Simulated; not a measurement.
# Y2ScSi6 (Y on 67 % of the Sc sites, one arrangement): spectral function in the small cell's zone, part 2 of 4

Wanted: the spectral function A(k,E) of Y2ScSi6 (Y on 67 % of the Sc sites, one arrangement) along the parent's path.

DFT, PBE, plane-wave PAW, default files, scalar-relativistic.

So far: Set-up; Relaxation.

The structure was built from a prototype and need not be the compound's stable phase.

**3. Unfolding onto the small cell**

The supercell folds the bands of 6 small cells together. Projecting each state on the small cell's wave vectors undoes that and gives the initial-state part of what angle-resolved photoemission maps, without matrix elements.

File input.yaml:

```yaml
crystal:
  lattice:
    - [5.668125, 3.2724934946, 0.0]
    - [5.668125, -3.2724934946, -4.03875]
    - [-5.668125, 3.2724934946, -4.03875]
  atoms:
    - { symbol: "Y", position: [-0.0014768836, 0.5014768836, 0.4985231164] }
    - { symbol: Sc, position: [0.0009325328, -0.0009325328, 0.0009325328] }
    - { symbol: "Y", position: [0.3333333333, 0.1666666667, 0.8333333333] }
    - { symbol: "Y", position: [0.3333333333, 0.6666666667, 0.3333333333] }
    - { symbol: Sc, position: [0.6657341339, 0.3342658661, 0.6657341339] }
    - { symbol: "Y", position: [0.6681435502, 0.8318564498, 0.1681435502] }
    - { symbol: Si, position: [0.3332187887, 0.251673078, 0.2522075749] }
    - { symbol: Si, position: [0.3332187887, 0.7477924251, 0.748326922] }
    - { symbol: Si, position: [0.6674395737, 0.9282487667, 0.5949154334] }
    - { symbol: Si, position: [0.6674395737, 0.4050845666, 0.0717512333] }
    - { symbol: Si, position: [-0.0006490416, 0.0816602554, 0.4144590917] }
    - { symbol: Si, position: [-0.0006490416, 0.5855409083, 0.9183397446] }
    - { symbol: Si, position: [0.333447878, 0.0816602554, 0.4144590917] }
    - { symbol: Si, position: [0.333447878, 0.5855409083, 0.9183397446] }
    - { symbol: Si, position: [0.6673157083, 0.7477924251, 0.748326922] }
    - { symbol: Si, position: [0.6673157083, 0.251673078, 0.2522075749] }
    - { symbol: Si, position: [-0.0007729071, 0.9282487667, 0.5949154334] }
    - { symbol: Si, position: [-0.0007729071, 0.4050845666, 0.0717512333] }
kpoints:
  mp_grid: { grid: [6, 6, 6] }
scf:
  occupations: { method: fermi_dirac, width: 0.05 }
  n_extra_bands: 20
hamiltonian:
  xc: pbe
  pseudopotentials: { kind: paw }
output:
  forces: true
  stress: true
  efg: { contact_densities: true }
  dos:
    projected:
      site_lists:
        Y1: [0, 5]
        Sc2: [1, 4]
        Y3: [2]
        Y4: [3]
        Si7: [6, 7, 10, 11, 12, 13, 14, 15]
        Si9: [8, 9, 16, 17]
    de: 0.05
    e_range: [-30, 12]
    method: { smearing: { sigma: 0.1, scheme: gaussian } }
  eigenstates:
    kpoints:
      - [0.0, 0.0, 0.0]
      - [0.125, 0.0625, -0.0625]
      - [0.25, 0.125, -0.125]
      - [0.375, 0.1875, -0.1875]
      - [0.5, 0.25, -0.25]
      - [-0.375, 0.3125, -0.3125]
      # [... 30 more points ...]
      - [-7.5e-07, -0.375, 0.375]
      - [-1.0e-06, -0.5, -0.5]
    e_range: [-9.0, 4.0]
    unfold: { supercell_matrix: [[2, 1, 0], [1, -1, -1], [-1, 1, -1]] }
```

The run is started by

```console
> dft run input.yaml --threads 4 --pin off --max-ram 12288MiB --backend cpu --events-out ev --progress --plain --runs-dir out
```

Numbers of over 12 decimals in the logs are rounded to 6 here.

Log:

```text
[...]
Y: output.efg is read without spin–orbit coupling, which moves field gradients at and beside such atoms by some per cent and up to a factor of two; PAW files take it under magnetization.noncollinear and magnetization.spin_orbit
[...]
Crystal: 18 atoms, lattice volume = 299.658 Å³
Basis set: ecut = 420 eV, 5829 PW (Γ), exchange–correlation on 90×108×108 points (8 copies of the dense FFT grid, shifted against one another)
Bands: 77, of which v1, the nominal top of the filled ones, is band 57 counted from 1 (56 counted from 0)
Symmetry: 8 space group operations
[...]
k-points: 46 of 216
[...]
SCF iter   1: F=—  HF=-27301.668465 eV  |F-HF|=—  |Δ(HF+E_count)|=         —  Δρ=1.49e-3  dr2=6.79e-3  ethr=1.77e-3  ⟨swp⟩=6.9  Hψ=16895  notcnv=0  defer=69
[...]
SCF iter   6: F=-27301.665967 eV  HF=-27301.665967 eV  |F-HF|=3.08e-8  |Δ(HF+E_count)|=   4.91e-8  Δρ=2.89e-6  dr2=4.15e-8  ethr=8.77e-11  ⟨swp⟩=11.8  Hψ=15529  notcnv=0
SCF 1 converged in 6 iterations: F = -27301.665967 eV  dr2 = 4.15e-8
[...]
NSCF: frozen V_eff on 38 k-points
SCF converged after 6 iterations
Free energy (F): -27301.665967 eV
[...]
Internal energy: -27301.588937 eV  (E = F + TS)
E sigma→0 (E₀):  -27301.627452 eV
Entropy (-TS):   -0.077031 eV (-4.279 meV/atom)
Fermi energy:    12.366918 eV
[...]
--- Forces (eV/Å), atoms counted from 1 ---
  atom   1  Y     -0.00543443     0.00941270     0.00000000
  atom   2  Sc    -0.00578032     0.01001182    -0.00000000
  atom   3  Y     -0.00000000     0.00000000    -0.00000000
  atom   4  Y      0.00000000     0.00000000    -0.00000000
  atom   5  Sc     0.00578032    -0.01001182     0.00000000
  atom   6  Y      0.00543443    -0.00941270    -0.00000000
  atom   7  Si     0.00470720     0.00843279    -0.00519341
  atom   8  Si     0.00470720     0.00843279     0.00519341
  atom   9  Si     0.00408117     0.00235627    -0.00237410
  atom  10  Si     0.00408117     0.00235627     0.00237410
  atom  11  Si     0.00965661    -0.00013984     0.00519341
  atom  12  Si     0.00965661    -0.00013984    -0.00519341
  atom  13  Si    -0.00470720    -0.00843279     0.00519341
  atom  14  Si    -0.00470720    -0.00843279    -0.00519341
  atom  15  Si    -0.00965661     0.00013984     0.00519341
  atom  16  Si    -0.00965661     0.00013984    -0.00519341
  atom  17  Si    -0.00408117    -0.00235627    -0.00237410
  atom  18  Si    -0.00408117    -0.00235627     0.00237410
  max |Σ_I F_I| component: 2.78e-17 eV/Å
--- Stress (GPa, compression-positive) ---
       23.427700       0.273781      -0.000000
        0.273781      23.111565       0.000000
       -0.000000       0.000000       1.896908
  P = ⅓ Tr σ = 16.1454 GPa (161.454 kbar)
--- PAW observables at the nuclei: V_zz in 10²¹ V/m², potentials from the cell's mean, atoms counted from 1 ---
  atom   1  Y  V_zz =    +0.398928   η = 0.3634   by run symmetry: allowed
            electrostatic potential = -5717.819957 V   contact ρ = 443884.694957 e/Å³
  atom   2  Sc V_zz =    -0.689463   η = 0.4549   by run symmetry: allowed
            electrostatic potential = -2372.104459 V   contact ρ = 48552.425705 e/Å³
  atom   3  Y  V_zz =    +0.945815   η = 0.1585   by run symmetry: allowed
            electrostatic potential = -5717.918694 V   contact ρ = 443884.679629 e/Å³
  atom   4  Y  V_zz =    -0.799542   η = 0.9937   by run symmetry: allowed
            electrostatic potential = -5717.807899 V   contact ρ = 443884.343619 e/Å³
  atom   5  Sc V_zz =    -0.689463   η = 0.4549   by run symmetry: allowed
            electrostatic potential = -2372.104459 V   contact ρ = 48552.425705 e/Å³
  atom   6  Y  V_zz =    +0.398928   η = 0.3634   by run symmetry: allowed
            electrostatic potential = -5717.819957 V   contact ρ = 443884.694957 e/Å³
  atom   7  Si V_zz =    +0.628584   η = 0.5398   by run symmetry: allowed
            electrostatic potential = -1364.764287 V   contact ρ = 12809.412816 e/Å³
  atom   8  Si V_zz =    +0.628584   η = 0.5398   by run symmetry: allowed
            electrostatic potential = -1364.764287 V   contact ρ = 12809.412816 e/Å³
  atom   9  Si V_zz =    -0.557450   η = 0.0284   by run symmetry: allowed
            electrostatic potential = -1364.756321 V   contact ρ = 12809.389973 e/Å³
  atom  10  Si V_zz =    -0.557450   η = 0.0284   by run symmetry: allowed
            electrostatic potential = -1364.756321 V   contact ρ = 12809.389973 e/Å³
  atom  11  Si V_zz =    +0.628584   η = 0.5398   by run symmetry: allowed
            electrostatic potential = -1364.764287 V   contact ρ = 12809.412816 e/Å³
  atom  12  Si V_zz =    +0.628584   η = 0.5398   by run symmetry: allowed
            electrostatic potential = -1364.764287 V   contact ρ = 12809.412816 e/Å³
  atom  13  Si V_zz =    +0.628584   η = 0.5398   by run symmetry: allowed
            electrostatic potential = -1364.764287 V   contact ρ = 12809.412816 e/Å³
  atom  14  Si V_zz =    +0.628584   η = 0.5398   by run symmetry: allowed
            electrostatic potential = -1364.764287 V   contact ρ = 12809.412816 e/Å³
  atom  15  Si V_zz =    +0.628584   η = 0.5398   by run symmetry: allowed
            electrostatic potential = -1364.764287 V   contact ρ = 12809.412816 e/Å³
  atom  16  Si V_zz =    +0.628584   η = 0.5398   by run symmetry: allowed
            electrostatic potential = -1364.764287 V   contact ρ = 12809.412816 e/Å³
  atom  17  Si V_zz =    -0.557450   η = 0.0284   by run symmetry: allowed
            electrostatic potential = -1364.756321 V   contact ρ = 12809.389973 e/Å³
  atom  18  Si V_zz =    -0.557450   η = 0.0284   by run symmetry: allowed
            electrostatic potential = -1364.756321 V   contact ρ = 12809.389973 e/Å³
--- Band table (eV; the first three rows and the last of 46) ---
  k-point 0: bands = [... 53 lower, 10.6119, 12.0207, 12.7504, 12.9476, 13.0145, 13.1016, 13.1352, 13.2054, ... 16 higher]
  k-point 1: bands = [... 53 lower, 11.0093, 11.9942, 12.8010, 12.8350, 12.9319, 12.9437, 13.0478, 13.1429, ... 16 higher]
  k-point 2: bands = [... 53 lower, 11.5147, 12.1184, 12.1785, 12.4846, 12.8890, 12.9016, 13.0244, 13.0783, ... 16 higher]
  k-point 45: bands = [... 53 lower, 10.8472, 12.0559, 12.1334, 12.4075, 12.5651, 12.6894, 12.7109, 13.1727, ... 16 higher]
```

Elapsed: 47 s, on 4 threads of Arm Neoverse V1, shared host; peak memory 1.4 GiB; 3.1 min of CPU time.

Reading the cycles: dr2 is the Hartree energy of the density residual (eV), the measure of convergence; HF is the Harris–Foulkes estimate of the energy, which meets the free energy F at convergence.

Numbers from this step:

```yaml
pressure: 16.15 GPa
zero_of_energy: Fermi level
share_of_occupied_states_in_no_projected_shell: 0.0116 of the occupied states in the window
dos_at_the_fermi_level: 9.390 states/eV/cell
```

A(k,E), total over k along the path and E. Zero: Fermi level.

Ten even steps from '0' (0.00 eV⁻¹) to '9' (4.33 eV⁻¹), each cell a mean:
```
322334541111232246100132433222
576313332111114641202523311231
345551122200213330435102200022
530253203410166653392133000021
333213200343531246415610000000
001000112022100002500141122200
000000010004100001362543211000
000000040021210000015211000000
122000002110023211000001100000
211220111400000220000000200000
000013202220000000167400020000
854333330013334586610320011246
243310000000003423000021004521
010123200000021100000012321000
000000110000211001100011153200
002000000001101000200001200110
000000020002020000010004100013
000200001020000000021131000000
000000002310100000002200200000
000110000001100000000000010000
000010000002000000000000010000
000010000020000000000000003310
```
Columns: k along the path (Å⁻¹) from 0 to 4.91 (not evenly spaced); rows upwards: E (eV) from -8.7 to 2.68.

Peaks of A(k,E) at the labelled points: for each region the eleven nearest the zero at most, each over 6 % of that point's highest, and the highest may be left out; weight and spread sum the levels within three half widths or 0.3 eV, so near peaks share levels. Peaks of the spectral function, the first 40 of 44 rows:

```csv
point,weight on,E (eV),A (1/eV),weight near the peak,rms spread of levels (eV)
Γ,total,-3.44,8.641,2.985,0.083
Γ,total,-3.3,5.659,2.936,0.074
Γ,total,-2.04,3.928,0.98,0.02
Γ,total,0.38,4.064,1.012,0.04
Γ,total,1.12,6.994,1.977,0.05
Γ,total,2.06,6.231,1.66,0.046
Γ,total,2.66,2.855,0.813,0.052
M,total,-4.3,3.899,0.97,0
M,total,-3.34,4.045,1.019,0.026
M,total,-2.74,3.997,0.985,0.005
M,total,0.38,4.105,1.058,0.026
M,total,1.04,3.764,0.953,0.031
M,total,1.9,0.62,0.096,0.062
M,total,2.28,3.8,0.904,0.003
M,total,2.62,3.805,0.902,0.016
K,total,-7,3.896,0.985,0.007
K,total,-2.34,6.351,1.967,0.039
K,total,0.82,5.655,1.895,0.06
K,total,1.36,2.273,0.875,0.1
K,total,1.5,2.058,0.963,0.114
K,total,2.26,0.384,0.188,0.146
K,total,2.44,0.501,0.19,0.134
A,total,-6.8,3.898,0.984,0.005
A,total,-2.68,7.841,1.99,0.005
A,total,-1.02,7.75,1.949,0.016
A,total,0.48,7.406,1.902,0.018
A,total,1.54,4.143,1.006,0.02
A,total,1.9,3.429,0.822,0.032
L,total,-8.48,3.917,0.985,0
L,total,-4.9,3.367,0.995,0.061
L,total,-3.68,6.75,1.955,0.042
L,total,-0.34,3.9,0.982,0
L,total,2.06,1.131,0.783,0.09
L,total,2.26,2.519,0.786,0.091
L,total,2.66,1.657,0.508,0.055
H,total,-5.98,2.304,0.983,0.087
H,total,-5.82,2.312,0.983,0.087
H,total,-3.44,4.173,1.94,0.124
H,total,-3.2,4.202,1.94,0.124
H,total,0.76,1.416,0.385,0.097
```

The DOS has structure finer than the step of the table below, so its rows give means over 2 eV, whole bins alone (the curve runs from -30.0 to 2.42 eV). Peaks (eV: height): total -28.5: 62.0, -22.6: 79.8; Si 3p -5.3: 6.86, -4.9: 7.30, -3.4: 8.75, -0.2: 3.56; Si 3s -12.2: 3.01, -11.7: 2.76, -10.7: 3.46, -8.7: 2.15; Y 4d -2.3: 2.66, -1.6: 3.60, 1.4: 4.43, 2.2: 4.83; Sc 3d -1.6: 1.71, 2.0: 6.19.

* holds the states left over by the projection beside any projected weight of its own, shared among the starred shells. The DOS by E, zero at the Fermi level; means over each step; 7 of 11 lines; values in states/eV/cell:

| E (eV) | total | Si 3p | Si 3s | Y 4d | Sc 3d | Y 5p* | Y 5s |
| --- | --- | --- | --- | --- | --- | --- | --- |
| -28 | 6.00 | 0.0614 | 0.00719 | 0.00548 | 3.1e-4 | 0 | 0.00319 |
| -26 | 0 | 0 | 0 | 0 | 0 | 0 | 0 |
| -24 | 5.0e-4 | 1.8e-5 | 8.3e-6 | 0 | 0 | 0 | 0 |
| -22 | 12.0 | 0.296 | 0.0544 | 0.0206 | 0.00496 | 0 | 0.0132 |
| -20 | 0 | 0 | 0 | 0 | 0 | 0 | 0 |
| -18 | 0 | 0 | 0 | 0 | 0 | 0 | 0 |
| -16 | 0 | 0 | 0 | 0 | 0 | 0 | 0 |
| -14 | 0.104 | 0.00313 | 0.0660 | 0.00130 | 2.8e-4 | 5.5e-4 | 0.0222 |
| -12 | 3.43 | 0.633 | 2.16 | 0.179 | 0.0374 | 0.0813 | 0.220 |
| -10 | 3.12 | 1.01 | 1.62 | 0.290 | 0.0711 | 0.0557 | 0.0321 |
| -8 | 3.26 | 1.65 | 1.20 | 0.252 | 0.0692 | 0.0447 | 0.0202 |
| -6 | 5.11 | 3.77 | 0.507 | 0.378 | 0.116 | 0.0648 | 0.165 |
| -4 | 9.19 | 7.07 | 0.164 | 1.11 | 0.411 | 0.165 | 0.154 |
| -2 | 5.17 | 2.03 | 0.176 | 1.88 | 0.815 | 0.144 | 0.0464 |
| 0 | 7.77 | 2.55 | 0.924 | 1.94 | 1.47 | 0.439 | 0.115 |

Simulated valence spectra by photon energy, shown to 13 eV, since a deeper line would dwarf them at some energies; the 100 % can be that line's tail at the edge; this run's widths, added to any smearing of the DOS itself: Gaussian 0.3 eV, Lorentzian 0.2 eV plus 0.08 an eV of depth. Intensity against binding energy, zero at the Fermi level; values in % of the maximum within 13 eV:

```csv
binding energy (eV),21.2 eV,100 eV,900 eV,1486.7 eV,5950 eV
-1,3.68,4.27,6.09,6.18,4.40
0,60.2,62.4,66.3,62.0,38.2
1,72.8,62.2,68.5,61.4,31.9
2,91.6,69.4,80.2,68.6,27.8
3,70.1,79.7,75.3,62.4,23.7
4,48.3,89.7,76.9,64.7,30.8
5,35.2,78.4,71.1,63.6,38.9
6,21.2,52.5,54.4,52.3,38.8
7,13.4,32.9,43.8,45.9,39.1
8,13.9,35.7,54.2,59.2,53.6
9,14.1,36.5,59.8,66.4,62.0
10,12.0,32.0,60.0,68.5,66.5
11,12.5,43.7,86.3,99.9,99.9
12,-,34.0,73.2,86.9,91.1
```

Maxima picked by a test of local sharpness, so broad peaks and shoulders can be missing; peaks within 0.45 eV of a curve's cut are left out. Valence peaks, by row:

```
photon energy (eV)  binding energy (eV)  height (% of the maximum within 13 eV)  main shell  its share (%)
              21.2                 10.6                                   15.12        Y 4d          63.95
              21.2                 8.65                                   15.35        Y 4d          61.25
              21.2                 3.25                                   73.83        Y 4d          71.51
              21.2                 1.65                                     100        Y 4d          75.87
              21.2                 0.25                                    87.6        Y 4d          67.52
               100                28.45                                    84.1       Sc 3p          98.07
               100                 22.6                                   39.79        Y 4p          83.47
               100                10.85                                   44.12       Si 3s          62.66
               100                  8.6                                   40.12       Si 3p           45.2
               100                 3.45                                     100       Si 3p          70.67
               100                 2.15                                   70.02       Sc 3d          51.65
               100                 1.65                                   73.31       Sc 3d          58.61
               100                 0.25                                    92.6       Sc 3d           50.8
               900                28.45                                   295.2       Sc 3p          93.05
               900                22.55                                   693.5        Y 4p          97.85
               900                 10.9                                   86.49       Si 3s          73.46
               900                 8.65                                   63.45       Si 3s          63.58
               900                 3.45                                   88.55       Si 3p          45.15
               900                 1.65                                   84.46        Y 4d          65.96
               900                  0.3                                     100        Y 4d          43.21
              1487                28.45                                   280.7       Sc 3p          90.04
              1487                22.55                                   948.1        Y 4p          98.53
              1487                10.95                                     100       Si 3s          77.85
              1487                  8.7                                      70       Si 3s          70.63
              1487                  4.9                                   63.85       Si 3p          40.04
              1487                 3.45                                   72.84        Y 4d          42.17
              1487                 1.65                                   72.34        Y 4d          64.41
              1487                  0.3                                   94.24       Si 3s          39.13
              5950                 28.4                                   126.8       Sc 3p          76.61
              5950                22.55                                   987.8        Y 4p          99.32
              5950                11.05                                     100       Si 3s          84.81
              5950                  8.7                                   64.82       Si 3s          83.27
              5950                 6.35                                   39.65       Si 3s          63.61
              5950                 5.25                                   39.82       Si 3s          48.06
              5950                 1.65                                   29.53        Y 4d           37.8
              5950                  0.3                                   59.97       Si 3s          67.13
```

The intensity has structure finer than the step of the table below, so its rows give means over 2 eV, whole bins alone (the curve runs from -30.0 to 1.43 eV). Peaks (eV: height): Y L-beta2 -1.9: 100.0; Sc L-alpha -0.5: 99.8; Si K-beta -4.0: 100.0; Si K-beta, E along x -4.8: 92.0; Si K-beta, E along y -4.8: 92.0.

Shapes are the site's partial DOS without matrix elements, which overweights lines from ligand s bands. Intensity against emission energy less the core level's binding energy, zero at the Fermi level; means over each step; values in % of the unpolarised maximum:

| emission energy less the core level's binding energy (eV) | Y L-beta2 | Sc L-alpha | Si K-beta | Si K-beta, E along x | Si K-beta, E along y | Si K-beta, E along z | Si L2,3 |
| --- | --- | --- | --- | --- | --- | --- | --- |
| -28 | 0.520 | 0.0813 | 0.668 | 0.611 | 0.625 | 0.768 | 0.425 |
| -26 | 0.599 | 0.102 | 0.643 | 0.611 | 0.610 | 0.708 | 0.474 |
| -24 | 0.889 | 0.225 | 1.57 | 1.45 | 1.42 | 1.84 | 1.10 |
| -22 | 1.15 | 0.342 | 2.31 | 2.12 | 2.08 | 2.74 | 1.70 |
| -20 | 1.10 | 0.198 | 0.982 | 0.995 | 0.984 | 0.967 | 1.08 |
| -18 | 1.38 | 0.225 | 0.845 | 0.957 | 0.953 | 0.624 | 1.53 |
| -16 | 2.14 | 0.349 | 1.20 | 1.46 | 1.46 | 0.667 | 3.22 |
| -14 | 4.46 | 0.851 | 2.76 | 3.66 | 3.66 | 0.957 | 15.9 |
| -12 | 12.0 | 4.34 | 10.6 | 15.0 | 15.0 | 1.70 | 79.9 |
| -10 | 17.5 | 7.11 | 18.0 | 25.7 | 25.7 | 2.65 | 72.0 |
| -8 | 19.9 | 7.76 | 27.6 | 37.6 | 37.6 | 7.47 | 50.5 |
| -6 | 31.8 | 14.1 | 59.0 | 66.3 | 66.3 | 44.3 | 26.1 |
| -4 | 64.6 | 41.4 | 93.4 | 71.3 | 71.3 | 138 | 10.5 |
| -2 | 95.4 | 85.8 | 44.3 | 22.5 | 22.6 | 87.8 | 10.5 |
| 0 | 57.5 | 60.2 | 22.3 | 17.6 | 17.7 | 29.9 | 21.8 |

Sums over each group's atoms; left-over states aren't shared out by site. Site centres, by row:

```csv
group,element,shell,occupied states,centre of occupied part (eV),centre up to the window's top (eV)
Y1,Y,5s,0.718,-7.682,-3.555
Y1,Y,4p,11.61,-22.58,-22.58
Y1,Y,4d,4.978,-3.607,-1.283
Sc2,Sc,4s,0.7186,-7.402,-2.588
Sc2,Sc,3p,11.84,-28.48,-28.48
Sc2,Sc,3d,4.185,-2.808,0.2056
Y3,Y,5s,0.3619,-7.836,-3.597
Y3,Y,4p,5.788,-22.54,-22.54
Y3,Y,4d,2.546,-3.7,-1.458
Y4,Y,5s,0.3587,-7.712,-3.273
Y4,Y,4p,5.802,-22.59,-22.59
Y4,Y,4d,2.495,-3.63,-1.288
Si7,Si,3s,8.589,-9.142,-7.286
Si7,Si,3p,23.77,-5.295,-4.379
Si9,Si,3s,4.299,-9.145,-7.273
Si9,Si,3p,11.89,-5.299,-4.388
```

Window up to 2.4 eV. Shell moments, by row:

| element | shell | occupied states an atom | centre of occupied part (eV) | rms width of occupied part (eV) | centre up to the window's top (eV) | rms width up to the window's top (eV) |
| --- | --- | --- | --- | --- | --- | --- |
| Sc | 4s | 0.3593 | -7.402 | 4.61 | -2.588 | 5.467 |
| Sc | 3p | 5.921 | -28.48 | 0.07272 | -28.48 | 0.07272 |
| Sc | 4p* | 0.2655 | -3.296 | 3.604 | -0.03115 | 3.119 |
| Sc | 3d | 2.093 | -2.808 | 2.818 | 0.2056 | 2.641 |
| Si | 3s | 1.074 | -9.143 | 3.723 | -7.282 | 5.254 |
| Si | 3p | 2.972 | -5.296 | 3.769 | -4.382 | 4.172 |
| Y | 5s | 0.3597 | -7.728 | 4.739 | -3.492 | 5.895 |
| Y | 4p | 5.799 | -22.57 | 0.111 | -22.57 | 0.111 |
| Y | 5p* | 0.3746 | -4.376 | 3.9 | -0.8475 | 3.86 |
| Y | 4d | 2.505 | -3.636 | 3.389 | -1.327 | 3.614 |

[end of part 2 of 4]

[Logs are printed without paths, hosts, clocks, repeated set-up lines and the standing remarks that a program may print on its own settings, such as how far it seeks lower states.]

[Hosts, paths, dates, database ids (printed as entryN), source tags and the programs' standing remarks are cut or masked in the printed files.]

[Maps of the electrostatic potential energy from the program leave out the sawtooth potential of an applied field or a dipole correction, so their vacuum need not be flat; work functions include it.]
